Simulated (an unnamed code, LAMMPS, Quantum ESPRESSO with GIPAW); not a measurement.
# P6B6O24: from melt to NMR spectrum

Wanted: shifts and quadrupolar couplings for each kind of site, and the spectra that follow. The system is a borophosphate glass of 36 atoms, P6B6O24. Measured values for like units in real glasses exist for 11B in B[3] and 11B in B[4]; they stand at the end.

### 1. A classical quench

A glass has no crystal structure to start from, so one is made by melting and cooling.

3 P2O5 and 3 B2O3 are placed at random in a cube, melted at 2200 K and cooled at 20 K/ps under a pair potential with partial charges, then annealed from 600 K and put through a short minimisation. The parameters are a working set for making starting structures, not a validated force field for this composition.

Contents of glass.data:

```
glass

36 atoms
3 atom types

0 7.7805 xlo xhi
0 7.7805 ylo yhi
0 7.7805 zlo zhi

Masses

1 30.974 # P
2 10.810 # B
3 15.999 # O

Atoms # charge

1 1 2.3625 5.6125 5.3166 6.5791
2 1 2.3625 7.1820 6.9625 2.1969
3 1 2.3625 4.7940 2.3713 7.6008
4 1 2.3625 3.1875 2.8043 7.0446
5 1 2.3625 2.5596 3.5461 5.3009
6 1 2.3625 4.3039 1.4369 4.1871
7 2 1.4175 4.7048 3.2684 4.0140
8 2 1.4175 1.8275 1.3430 7.6575
9 2 1.4175 2.1392 7.0869 7.3618
10 2 1.4175 5.4861 7.2020 6.8778
11 2 1.4175 6.9342 4.9975 4.5602
12 2 1.4175 1.0683 2.8171 0.6379
13 3 -0.9450 6.1529 6.9629 5.1778
14 3 -0.9450 0.7638 0.7612 2.7564
15 3 -0.9450 1.1471 5.3923 6.9258
16 3 -0.9450 0.7101 6.3228 4.6054
17 3 -0.9450 0.2647 2.8523 5.5289
18 3 -0.9450 0.3388 0.8491 0.6569
19 3 -0.9450 3.4998 6.6768 3.5572
20 3 -0.9450 2.9737 0.3648 6.0071
21 3 -0.9450 3.7925 4.1935 0.4540
22 3 -0.9450 5.0358 0.7035 1.8393
23 3 -0.9450 1.1770 2.9848 3.8632
24 3 -0.9450 7.2721 4.6084 0.8170
[... 9 lines left out ...]
34 3 -0.9450 4.0613 2.6710 2.0366
35 3 -0.9450 4.3458 4.8091 2.9122
36 3 -0.9450 3.1185 1.1549 2.0183
```

Contents of in.glass:

```
units metal
atom_style charge
boundary p p p
read_data glass.data
pair_style hybrid/overlay coul/dsf 0.25 8.0 buck 7.0 pedone 4.0
pair_coeff * * coul/dsf
pair_coeff 1 1 pedone 0.0 1.0 1.0 20.0 # short-range wall
pair_coeff 1 2 pedone 0.0 1.0 1.0 20.0 # short-range wall
pair_coeff 1 3 buck 26655.47 0.182 86.86 # P-O
pair_coeff 1 3 pedone 0.0 1.0 1.0 0.3 # short-range wall
pair_coeff 2 2 buck 484.4 0.35 0.0 # B-B
pair_coeff 2 2 pedone 0.0 1.0 1.0 20.0 # short-range wall
pair_coeff 2 3 buck 206941.81 0.124 35.0018 # B-O
pair_coeff 2 3 pedone 0.0 1.0 1.0 0.3 # short-range wall
pair_coeff 3 3 buck 9022.79 0.265 85.0921 # O-O
pair_coeff 3 3 pedone 0.0 1.0 1.0 30.0 # short-range wall
neigh_modify every 1 delay 0 check yes one 4000
minimize 1e-6 1e-6 300 3000
reset_timestep 0
timestep 0.001
velocity all create 2200 6245 mom yes rot yes
thermo_style custom step temp pe press vol density
thermo 5000
fix 1 all nvt temp 2200 2200 0.1
run 20000
unfix 1
timestep 0.002
thermo 3958
dump 1 all custom 9500 quench.dump id type xs ys zs
dump_modify 1 sort id
fix 2 all nvt temp 2200 300 0.1
run 47500
unfix 2
undump 1
thermo 2500
fix 3 all nvt temp 600 300 0.1
run 15000
unfix 3

minimize 1e-10 1e-8 2000 20000
write_dump all custom final.dump id type xs ys zs modify sort id
```

The run is started by

```console
lmp -in in.glass -log none -nocite
```

Numbers of over 12 decimals in the logs are rounded to 6 here.

What it wrote:

```text
LAMMPS
  orthogonal box = (0 0 0) to (7.7805 7.7805 7.7805)
  36 atoms
   Step          Temp          E_pair         E_mol          TotEng         Press
         0   0             -76.731735      0             -76.731735      672942.26
       218   0             -494.25161      0             -494.25161      7108.674
218 steps with 36 atoms
Minimization stats:
  Stopping criterion = energy tolerance
  Energy initial, next-to-last, final =
       -76.73173452118  -494.251254005768  -494.251607479851
   Step          Temp          PotEng         Press          Volume        Density
         0   2200          -494.25161      29679.733      471.00175      2.2375943
      5000   1956.6232     -486.60373     -32535.361      471.00175      2.2375943
     10000   2134.0274     -488.19225     -34780.414      471.00175      2.2375943
     15000   2198.1473     -487.39678     -22790.518      471.00175      2.2375943
     20000   2276.4878     -489.47277      42176.884      471.00175      2.2375943
20000 steps with 36 atoms
   Step          Temp          PotEng         Press          Volume        Density
     20000   2276.4878     -489.47277      42176.884      471.00175      2.2375943
     23748   2151.8004     -489.48109      4774.3107      471.00175      2.2375943
     27706   1787.7624     -492.63711     -114485.72      471.00175      2.2375943
     31664   1650.7523     -492.02089      14970.34       471.00175      2.2375943
     35622   1666.6981     -493.11294     -30920.287      471.00175      2.2375943
     39580   1327.2439     -493.15987     -36930.985      471.00175      2.2375943
     43538   1150.8468     -495.17776     -44151.659      471.00175      2.2375943
     47496   1124.6065     -495.18492     -25624.194      471.00175      2.2375943
     51454   954.64774     -497.51444     -24400.081      471.00175      2.2375943
     55412   769.15362     -498.03603     -47391.117      471.00175      2.2375943
     59370   616.25278     -498.69732     -76317.864      471.00175      2.2375943
     63328   556.18291     -499.20143     -51228.398      471.00175      2.2375943
     67286   311.52958     -499.96169     -49510.294      471.00175      2.2375943
     67500   333.07669     -500.14954     -56527.371      471.00175      2.2375943
47500 steps with 36 atoms
   Step          Temp          PotEng         Press          Volume        Density
     67500   333.07669     -500.14954     -56527.371      471.00175      2.2375943
     70000   698.69169     -499.4373      -39154.668      471.00175      2.2375943
     72500   547.97755     -498.83093     -65051.644      471.00175      2.2375943
     75000   398.59108     -499.9433      -54482.875      471.00175      2.2375943
     77500   359.22187     -499.42375     -79039.354      471.00175      2.2375943
     80000   319.16231     -500.04809     -40216.682      471.00175      2.2375943
     82500   382.27729     -500.17585     -72502.667      471.00175      2.2375943
15000 steps with 36 atoms
   Step          Temp          PotEng         Press          Volume        Density
     82500   382.27729     -500.17585     -72502.667      471.00175      2.2375943
     82557   382.27729     -501.48909     -54914.554      471.00175      2.2375943
57 steps with 36 atoms
Minimization stats:
  Stopping criterion = linesearch alpha is zero
  Energy initial, next-to-last, final =
     -500.175851165383  -501.489093414532  -501.489093414532
```

### 2. DFT relaxation

Shieldings move by ppm for hundredths of an ångström, so the atoms must first be relaxed by DFT. Cell and atoms are free.

This step: DFT, PBE, plane waves, PAW, scalar-relativistic, relaxation; PAW set soft_1 (unnamed code).

Contents of input.yaml:

```yaml
crystal:
  lattice:
    - [7.7805, 0.0, 0.0]
    - [0.0, 7.7805, 0.0]
    - [0.0, 0.0, 7.7805]
  atoms:
    - { symbol: P, position: [0.656496, 0.734155, 0.983901] }
    - { symbol: P, position: [0.068767, 0.907723, 0.144554] }
    - { symbol: P, position: [0.896948, 0.237568, 0.029588] }
    - { symbol: P, position: [0.137742, 0.585527, 0.685722] }
    - { symbol: P, position: [0.304841, 0.439291, 0.344737] }
    - { symbol: P, position: [0.401963, 0.944341, 0.356042] }
    - { symbol: B, position: [0.874317, 0.174351, 0.668974] }
    - { symbol: B, position: [0.119529, 0.555638, 0.03527] }
    - { symbol: B, position: [0.706275, 0.169563, 0.351902] }
    - { symbol: B, position: [0.788357, 0.584419, 0.653134] }
    - { symbol: B, position: [0.606198, 0.615217, 0.337605] }
    - { symbol: B, position: [0.146823, 0.953146, 0.619827] }
    - { symbol: O, position: [0.679977, 0.636564, 0.162512] }
    - { symbol: O, position: [0.262319, 0.928171, 0.210638] }
    - { symbol: O, position: [0.464206, 0.769645, 0.953928] }
    - { symbol: O, position: [0.229012, 0.535706, 0.186255] }
    - { symbol: O, position: [0.243355, 0.523305, 0.523219] }
    - { symbol: O, position: [0.113207, 0.784443, 0.67333] }
    - { symbol: O, position: [0.300857, 0.970856, 0.528988] }
    - { symbol: O, position: [0.721631, 0.637463, 0.812777] }
    - { symbol: O, position: [0.753129, 0.90719, 0.998797] }
    - { symbol: O, position: [0.032811, 0.085242, 0.049027] }
    - { symbol: O, position: [0.504076, 0.453815, 0.339083] }
    - { symbol: O, position: [0.031779, 0.085686, 0.656255] }
    - { symbol: O, position: [0.952664, 0.509604, 0.659651] }
    - { symbol: O, position: [0.783061, 0.22301, 0.197065] }
    - { symbol: O, position: [0.985195, 0.419948, 0.042065] }
    - { symbol: O, position: [0.77711, 0.195611, 0.517459] }
    - { symbol: O, position: [0.964376, 0.899519, 0.313161] }
    - { symbol: O, position: [0.053148, 0.734549, 0.041169] }
    - { symbol: O, position: [0.238451, 0.25432, 0.33866] }
    - { symbol: O, position: [0.483601, 0.759157, 0.362025] }
    - { symbol: O, position: [0.718001, 0.612806, 0.490596] }
    - { symbol: O, position: [0.826526, 0.225174, 0.837164] }
    - { symbol: O, position: [0.202671, 0.529892, 0.86511] }
    - { symbol: O, position: [0.5542, 0.072725, 0.338564] }
  symmetry: { detect: false }
kpoints:
  mp_grid: { grid: [2, 2, 2] }
scf:
  occupations: { method: fermi_dirac, width: 0.05 }
hamiltonian:
  xc: pbe
  pseudopotentials: { kind: paw, paw: { folder: soft_1 } }
output:
  forces: true
  stress: true
relax:
  f_tol: 0.04
  max_steps: 100
  escape_saddle: false
  cell: { stress_tol: 0.4, fix: [] }
```

The run is started by

```console
dft run input.yaml --threads 4 --pin off --max-ram 14336MiB --backend cpu --events-out ev --progress --plain --runs-dir out
```

What it wrote:

```text
Engine: dft, aarch64-unknown-linux-gnu
Pseudopotentials: kind: paw
Pseudopotential: P, paw, valence charge 5, recommended cutoff 420 eV (normal), soft_1/P.paw
Pseudopotential: B, paw, valence charge 3, recommended cutoff 420 eV (normal), soft_1/B.paw
Pseudopotential: O, paw, valence charge 6, recommended cutoff 420 eV (normal), soft_1/O.paw
Functional definition: PBE
  parameter kappa = 0.804
  parameter beta = 0.066725
  exchange = pbe_x(kappa = kappa, mu = beta*pi^2/3)
  correlation = pbe_c(beta = beta)
Crystal: 36 atoms, lattice volume = 471.002 Å³
Basis set: ecut = 420 eV, 9171 PW (Γ), exchange–correlation on 108×108×108 points (8 copies of the dense FFT grid, shifted against one another)
Bands: 132, of which v1, the nominal top of the filled ones, is band 96 counted from 1 (95 counted from 0)
Symmetry: 1 space group operations
k-points: 8
Non-local potential: P, projectors of the file, l = 0: 2, l = 1: 2, l = 2: 1
Non-local potential: B, projectors of the file, l = 0: 2, l = 1: 2, l = 2: 1
Non-local potential: O, projectors of the file, l = 0: 2, l = 1: 2, l = 2: 1
PAW form: soft (Blöchl's): semilocal exchange-correlation on the pseudo side does not see the compensation charge
PAW one-centre angular grid: P, 110 points (default); XC on 64 Gauss nodes
PAW one-centre angular grid: B, 110 points (default); XC on 64 Gauss nodes
PAW one-centre angular grid: O, 110 points (default); XC on 64 Gauss nodes
Initial density: superposition of atomic densities (chi_scale 0.1, normalization cell, long waves kept (reshape's long-wave potential 0.09 eV rms))
Initial wavefunctions: pseudopotential atomic-orbital guess
Functional: x = pbe(κ = 0.804, μ = 0.219515), c = pbe(β = 0.066725)
SCF iter   1: F=—  HF=-19116.968633 eV  |F-HF|=—  |Δ(HF+E_count)|=         —  Δρ=1.21e-1  dr2=6.41e1  ethr=3.10e-3  ⟨swp⟩=7.8  Hψ=5336  notcnv=0  defer=57
preconditioner: auto → Resta (q_TF=auto, 2.349 Å⁻¹)  ε∞=2.8  [insulator: Δε(μ)=5.427 eV  Ē_g=17.557 eV  σ=0.050 eV  W_gap=1.00  n_scr=92 (ndim 8)  ℏωp=23.7 eV  f_vac=0.165  D(μ)=0.00/eV (n_scr^D=0)  ε∞_Penn≈2.8]
SCF iter   2: F=—  HF=-19099.754911 eV  |F-HF|=—  |Δ(HF+E_count)|=    1.72e1  Δρ=4.27e-2  dr2=4.37e0  ethr=3.10e-3  ⟨swp⟩=4.8  Hψ=2667  notcnv=0  defer=226
SCF iter   3: F=—  HF=-19099.096107 eV  |F-HF|=—  |Δ(HF+E_count)|=   6.59e-1  Δρ=2.04e-2  dr2=1.38e0  ethr=2.28e-3  ⟨swp⟩=2.1  Hψ=1303  notcnv=0  defer=234
SCF iter   4: F=—  HF=-19098.978884 eV  |F-HF|=—  |Δ(HF+E_count)|=   1.17e-1  Δρ=9.27e-3  dr2=3.18e-1  ethr=7.17e-4  ⟨swp⟩=3.5  Hψ=1556  notcnv=0  defer=234
SCF iter   5: F=—  HF=-19098.917831 eV  |F-HF|=—  |Δ(HF+E_count)|=   6.11e-2  Δρ=1.94e-3  dr2=1.87e-2  ethr=1.66e-4  ⟨swp⟩=2.8  Hψ=1887  notcnv=0  defer=232
SCF iter   6: F=—  HF=-19098.923170 eV  |F-HF|=—  |Δ(HF+E_count)|=   5.34e-3  Δρ=9.39e-4  dr2=4.01e-3  ethr=9.75e-6  ⟨swp⟩=2.9  Hψ=1536  notcnv=0  defer=232
SCF iter   7: F=—  HF=-19098.923192 eV  |F-HF|=—  |Δ(HF+E_count)|=   2.17e-5  Δρ=4.01e-4  dr2=7.27e-4  ethr=2.09e-6  ⟨swp⟩=2.2  Hψ=1526  notcnv=0  defer=232
SCF iter   8: F=—  HF=-19098.923107 eV  |F-HF|=—  |Δ(HF+E_count)|=   8.45e-5  Δρ=1.14e-4  dr2=7.36e-5  ethr=3.78e-7  ⟨swp⟩=2.8  Hψ=1541  notcnv=0  defer=232
SCF iter   9: F=—  HF=-19098.923977 eV  |F-HF|=—  |Δ(HF+E_count)|=   8.69e-4  Δρ=9.55e-5  dr2=3.77e-5  ethr=3.83e-8  ⟨swp⟩=3.0  Hψ=1663  notcnv=0  defer=232
SCF iter  10: F=—  HF=-19098.923961 eV  |F-HF|=—  |Δ(HF+E_count)|=   1.56e-5  Δρ=1.97e-5  dr2=2.31e-6  ethr=1.96e-8  ⟨swp⟩=2.0  Hψ=1424  notcnv=0  defer=232
SCF iter  11: F=—  HF=-19098.923958 eV  |F-HF|=—  |Δ(HF+E_count)|=   3.17e-6  Δρ=9.29e-6  dr2=4.44e-7  ethr=1.20e-9  ⟨swp⟩=2.8  Hψ=1680  notcnv=0  defer=232
SCF iter  12: F=—  HF=-19098.923957 eV  |F-HF|=—  |Δ(HF+E_count)|=   5.38e-7  Δρ=5.63e-6  dr2=1.35e-7  ethr=5.21e-11  ⟨swp⟩=6.0  Hψ=3828  notcnv=0
[...]
SCF converged after 5 iterations
Free energy (F): -19105.331794 eV
Harris-Foulkes:  -19105.331794 eV  (|F-HF|=1.46e-9)
Internal energy: -19105.331794 eV  (E = F + TS)
E sigma→0 (E₀):  -19105.331794 eV
Fermi energy:    5.317386 eV
--- Per-component energies (eV) ---
  E_band       = -1068.964620
  E_kinetic    = 4849.017064
  E_local      = -14182.333948  (includes V_loc(G=0)·N_el)
  E_nonlocal   = 1484.214617
  E_hartree    = 5349.953510
  E_xc         = -2355.578491
  E_vxc        = -2794.212660  (∫ρ·V_xc dr)
  E_paw        = -7740.458189  (= ΣΔE_a)
  E_vpaw       = -1125.571949  (= ΣTr[D̂ρ^β])
  E_aug_tail   = 0.019133  (compensation charges beyond the density's cutoff)
  E_ewald      = -6510.165490
  E_smearing   = -0.000000  (= −TS)
  E_closure    = 0.000000  (closes the sum)
  Σ components = -19105.331794   (vs F -19105.331794, Δ=0.00e0)
--- Forces (eV/Å), atoms counted from 1 ---
  atom   1  P      0.00466396    -0.00199541     0.01246632
  atom   2  P     -0.01978722    -0.01013406    -0.00562297
  atom   3  P     -0.02155892    -0.00089026    -0.00563395
  atom   4  P      0.00991582     0.01631446    -0.00157496
  atom   5  P     -0.00962691     0.01827888    -0.00958393
  atom   6  P     -0.00730623     0.01637329    -0.01946861
  atom   7  B     -0.01720576    -0.00685812    -0.00504685
  atom   8  B      0.00137983    -0.00416282     0.00344465
  atom   9  B     -0.00111977     0.00912662    -0.00768808
  atom  10  B     -0.01766407    -0.00948889    -0.00355323
  atom  11  B      0.01437008    -0.00780064     0.00122382
  atom  12  B      0.02206339    -0.00982480    -0.00581325
  atom  13  O     -0.00026743     0.00270423    -0.00395713
  atom  14  O      0.01612031     0.00503494     0.00247542
[...]
atom  32  O      0.00306023    -0.00222020     0.01691052
  atom  33  O      0.00064565    -0.00229888    -0.00251579
  atom  34  O      0.00998261     0.00112838     0.00377741
  atom  35  O      0.00507301     0.00959757     0.00756436
  atom  36  O     -0.00392917    -0.01127214     0.00316173
  max |Σ_I F_I| component: 3.10e-5 eV/Å
--- Stress (GPa, compression-positive) ---
        0.218858      -0.154001       0.123858
       -0.154007      -0.170920      -0.053759
        0.123859      -0.053757      -0.303708
  P = ⅓ Tr σ = -0.0853 GPa (-0.853 kbar)
--- Relaxed structure (31 steps of the walk, 26 accepted, 1 SCFs on fresh bases) ---
  F+E_penalty+E_count = -19105.33179428 eV   max|allowed force component| = 2.392e-2 eV/Å   (the final SCF, on the basis selected at the relaxed cell)
  cell:  # Å, volume = 425.8962 Å³
    - [8.059793, -0.161190, 0.264912]
    - [-0.161190, 7.646624, -0.173522]
    - [0.264912, -0.173522, 6.925835]
  atoms:
    - { symbol: P, position: [0.642313, 0.758503, 0.892900] }
    - { symbol: P, position: [0.101102, 0.906552, 0.187854] }
    - { symbol: P, position: [0.913431, 0.230327, 0.106554] }
    - { symbol: P, position: [0.114024, 0.589878, 0.657560] }
    - { symbol: P, position: [0.323134, 0.444331, 0.307118] }
    - { symbol: P, position: [0.402674, 0.955965, 0.381127] }
    - { symbol: B, position: [0.832559, 0.064527, 0.757911] }
    - { symbol: B, position: [0.110628, 0.554043, 0.051662] }
    - { symbol: B, position: [0.695499, 0.129686, 0.432970] }
    - { symbol: B, position: [0.792825, 0.587412, 0.581012] }
    - { symbol: B, position: [0.604995, 0.653857, 0.296876] }
    - { symbol: B, position: [0.099559, 0.952523, 0.590137] }
    - { symbol: O, position: [0.668487, 0.709645, 0.106690] }
    - { symbol: O, position: [0.297742, 0.932902, 0.188829] }
    - { symbol: O, position: [0.472291, 0.797725, 0.849263] }
    - { symbol: O, position: [0.258640, 0.562903, 0.154085] }
    - { symbol: O, position: [0.266002, 0.538949, 0.518389] }
    - { symbol: O, position: [0.104245, 0.786728, 0.693105] }
    - { symbol: O, position: [0.281513, 1.006997, 0.551611] }
    - { symbol: O, position: [0.716684, 0.591401, 0.765576] }
    - { symbol: O, position: [0.785495, 0.899461, 0.849382] }
    - { symbol: O, position: [0.043910, 0.071659, 0.083896] }
    - { symbol: O, position: [0.513539, 0.480521, 0.292816] }
    - { symbol: O, position: [0.00316044, 0.076865, 0.688287] }
    - { symbol: O, position: [0.955332, 0.513725, 0.564793] }
    - { symbol: O, position: [0.821681, 0.201706, 0.307369] }
[...]
- { symbol: O, position: [0.484835, 0.783552, 0.398023] }
    - { symbol: O, position: [0.742143, 0.638021, 0.415217] }
    - { symbol: O, position: [0.812018, 0.208846, 0.930109] }
    - { symbol: O, position: [0.143145, 0.505582, 0.847499] }
    - { symbol: O, position: [0.544294, 0.097183, 0.342025] }
```

It took 4.5 min on 4 threads of Arm Neoverse V1, shared host; peak memory 1.6 GiB; 17 min of CPU time.

Relaxation path (22 of 32):

```csv
step,energy less that of the first step (eV),largest force component (eV/Å),pressure (GPa),volume (Å³)
1,0.0000,5.1624,-9.02,471.00
2,-2.6012,3.6190,-4.43,455.53
4,-4.4930,1.2533,0.09,437.82
5,-4.6998,0.6270,-0.62,436.54
7,-5.0700,3.0414,0.31,434.22
8,-5.3616,0.3350,-0.27,435.88
10,-5.4430,0.5857,-0.65,436.35
11,-5.4782,0.3008,0.27,432.34
13,-5.5044,0.2518,-0.17,433.50
14,-5.5494,0.4023,-0.30,432.64
16,-6.0834,1.4053,-0.64,429.67
17,-6.1292,2.1564,0.55,427.60
19,-6.3275,0.6866,0.35,427.64
20,-6.3294,0.8900,-0.14,425.79
22,-6.4002,0.1653,-0.05,426.33
23,-6.3961,0.3707,-0.03,427.20
25,-6.4016,0.1603,-0.03,426.61
26,-6.4069,0.0406,0.01,426.44
28,-6.4099,0.0408,-0.02,425.94
29,-6.4105,0.0419,-0.02,425.85
31,-6.4112,0.0239,-0.01,425.90
32*,-6.4078,0.0239,-0.09,425.90
```

Relaxation steps marked * repeat the geometry before them on a plane-wave basis chosen anew for their cell, so energy and pressure can jump there. Other such steps can lie between the rows shown. Relaxation steps 7, 20, 23, 25, 30 were tried and not accepted.

```csv
cell as run,before,after,change
a (Å),7.780,8.066,+3.7 %
b (Å),7.780,7.650,-1.7 %
c (Å),7.780,6.933,-10.9 %
α (°),90.00,92.78,+3.1 %
β (°),90.00,85.90,-4.6 %
γ (°),90.00,92.39,+2.7 %
volume (Å³/atom),13.08,11.83,-9.6 %
```

The atoms that moved most (Å, as changes of fractional coordinates times the final cell):

| atom | dx | dy | dz | length |
| --- | --- | --- | --- | --- |
| O28 | -0.492 | -0.708 | 0.691 | 1.105 |
| B7 | -0.295 | -0.848 | 0.624 | 1.094 |
| O21 | 0.223 | -0.038 | -1.025 | 1.049 |
| O26 | 0.344 | -0.188 | 0.778 | 0.871 |
| O29 | 0.528 | -0.012 | 0.584 | 0.788 |
| O15 | 0.033 | 0.232 | -0.728 | 0.764 |
| O13 | -0.119 | 0.570 | -0.402 | 0.708 |
| P1 | -0.142 | 0.204 | -0.638 | 0.685 |

The relaxed structure:

```
P B O
1.0
     8.05979   -0.16119    0.26491
    -0.16119    7.64662   -0.17352
     0.26491   -0.17352    6.92584
P B O
6 6 24
Direct
  0.64231 0.75850 0.89290
  0.10110 0.90655 0.18785
  0.91343 0.23033 0.10655
  0.11402 0.58988 0.65756
  0.32313 0.44433 0.30712
  0.40267 0.95597 0.38113
  0.83256 0.06453 0.75791
  0.11063 0.55404 0.05166
  0.69550 0.12969 0.43297
  0.79283 0.58741 0.58101
  0.60500 0.65386 0.29688
  0.09956 0.95252 0.59014
  0.66849 0.70965 0.10669
  0.29774 0.93290 0.18883
  0.47229 0.79772 0.84926
  0.25864 0.56290 0.15409
  0.26600 0.53895 0.51839
  0.10424 0.78673 0.69311
  0.28151 0.00700 0.55161
  0.71668 0.59140 0.76558
  0.78550 0.89946 0.84938
  0.04391 0.07166 0.08390
  0.51354 0.48052 0.29282
  0.00316 0.07687 0.68829
  0.95533 0.51373 0.56479
  0.82168 0.20171 0.30737
  0.98989 0.41603 0.13161
  0.71096 0.10391 0.61753
  0.02728 0.90116 0.39514
  0.04680 0.74030 0.07358
  0.26080 0.26196 0.30026
  0.48483 0.78355 0.39802
  0.74214 0.63802 0.41522
  0.81202 0.20885 0.93011
  0.14314 0.50558 0.84750
  0.54429 0.09718 0.34203
```

[end of part 1 of 3]

[Banner, clock, file and message-heading lines were taken out of the pw.x and gipaw.x logs.]

[Logs are printed without paths, hosts, clocks, repeated set-up lines and the standing remarks that a program may print on its own settings, such as how far it seeks lower states.]

[Hosts, paths, dates, database ids (printed as entryN), source tags and the programs' standing remarks are cut or masked in the printed files.]

[Where a shifted k mesh is named, it is that of the shielding runs; field gradients and relaxations by the unnamed code can have run on the unshifted mesh.]

[This study's Quantum ESPRESSO runs used a patched development version (8.0dev).]
